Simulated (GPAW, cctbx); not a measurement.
## HfO2 under hydrostatic strain (PBE): the 111 structure factor

Question: how do the X-ray and electron structure factors of 111 follow the lattice constant, and does the bonding part keep its size?

HfO2 (Fm-3m, 12 atoms in the cube) is run at 7 fixed lattice constants; settings at the smallest: PBE, 600 eV, 8×8×8 k-points, Fermi–Dirac width 0.02 eV. All densities: GPAW, PBE, all-electron density rebuilt from PAW, static atoms, no spin–orbit coupling; “free” means superposed spherical PBE atoms. F and V are absolute values.

```
 a (Å)   d (Å)  F free (e)  F crystal (e)  ΔF (e)  V free (V)  V crystal (V)  Δρ at the bond midpoint (e/Å³)
4.8672  2.8101      249.28         249.31   +0.03      12.153         12.143                           +0.03
4.9432  2.8540      250.05         250.01   -0.04      11.729         11.742                           +0.03
5.0092  2.8921      250.70         250.60   -0.10      11.377         11.408                           +0.03
5.1359  2.9652      251.90         251.68   -0.22      10.741         10.806                           +0.03
5.2018  3.0033      252.50         252.21   -0.28      10.428         10.511                           +0.03
5.2728  3.0443      253.12         252.77   -0.35      10.105         10.207                           +0.03
```

**Problem.** Fit |V(111)| of the crystal against a and predict it at a = 5.0700 Å.

Take x = a − 5.1. Least squares by hand for |V| = A + B·x, n = 6: Σx = -0.16990, Σy = 66.8170, Σx² = 0.128539, Σxy = -2.4822. B = (nΣxy − ΣxΣy)/(nΣx² − (Σx)²) = -4.7695, A = (Σy − BΣx)/n = 11.0011. Residuals: +0.032, -0.007, -0.026, -0.024, -0.005, +0.030 V.

At x = -0.0300 the line gives 11.144 V.

A parabola through the same points has an x² coefficient of +1.5045 (r.m.s. residual 0.001, against 0.023 for the line) and gives 11.113 V.

The withheld run gives 11.113 V: the line misses by +0.031 and the parabola by 0.000 V, on a range of 1.936 V across the series. Its full row: a (Å) 5.0700, d (Å) 2.9272, F free (e) 251.28, F crystal (e) 251.12, ΔF (e) -0.16, V free (V) 11.066, V crystal (V) 11.113, Δρ at the bond midpoint (e/Å³) +0.03.

|V| falls by 0.242 V, or 2.2 %, for each per cent of expansion. The bonding part ΔF goes from +0.03 e at the smallest cell to -0.35 e at the largest, so it grows as the cell expands. In V it is worth -0.1 to +1.0 %.

Measured cost of this study's runs, whether or not they are used above (HfO2), all on 1 thread of Intel Xeon at 2.80GHz (Skylake/Cascade Lake), shared host:

| program | run | level | atoms | k-mesh | cutoff | runs | wall time |
| --- | --- | --- | --- | --- | --- | --- | --- |
| GPAW | SCF and density | PBE | 3 | 8×8×8 | 600 eV | 6 | 25 to 38 s each |
| cctbx | structure factors | – | – | – | – | 7 | 0.44 to 1.6 s each |
| GPAW | SCF and density | PBE | 3 | 7×7×7 | 600 eV | 1 | 29 s |

Each time is that of one step. Some steps read the files of earlier runs, which need not all be listed here.

[Logs are printed without paths, hosts, clocks, repeated set-up lines and the standing remarks that a program may print on its own settings, such as how far it seeks lower states.]
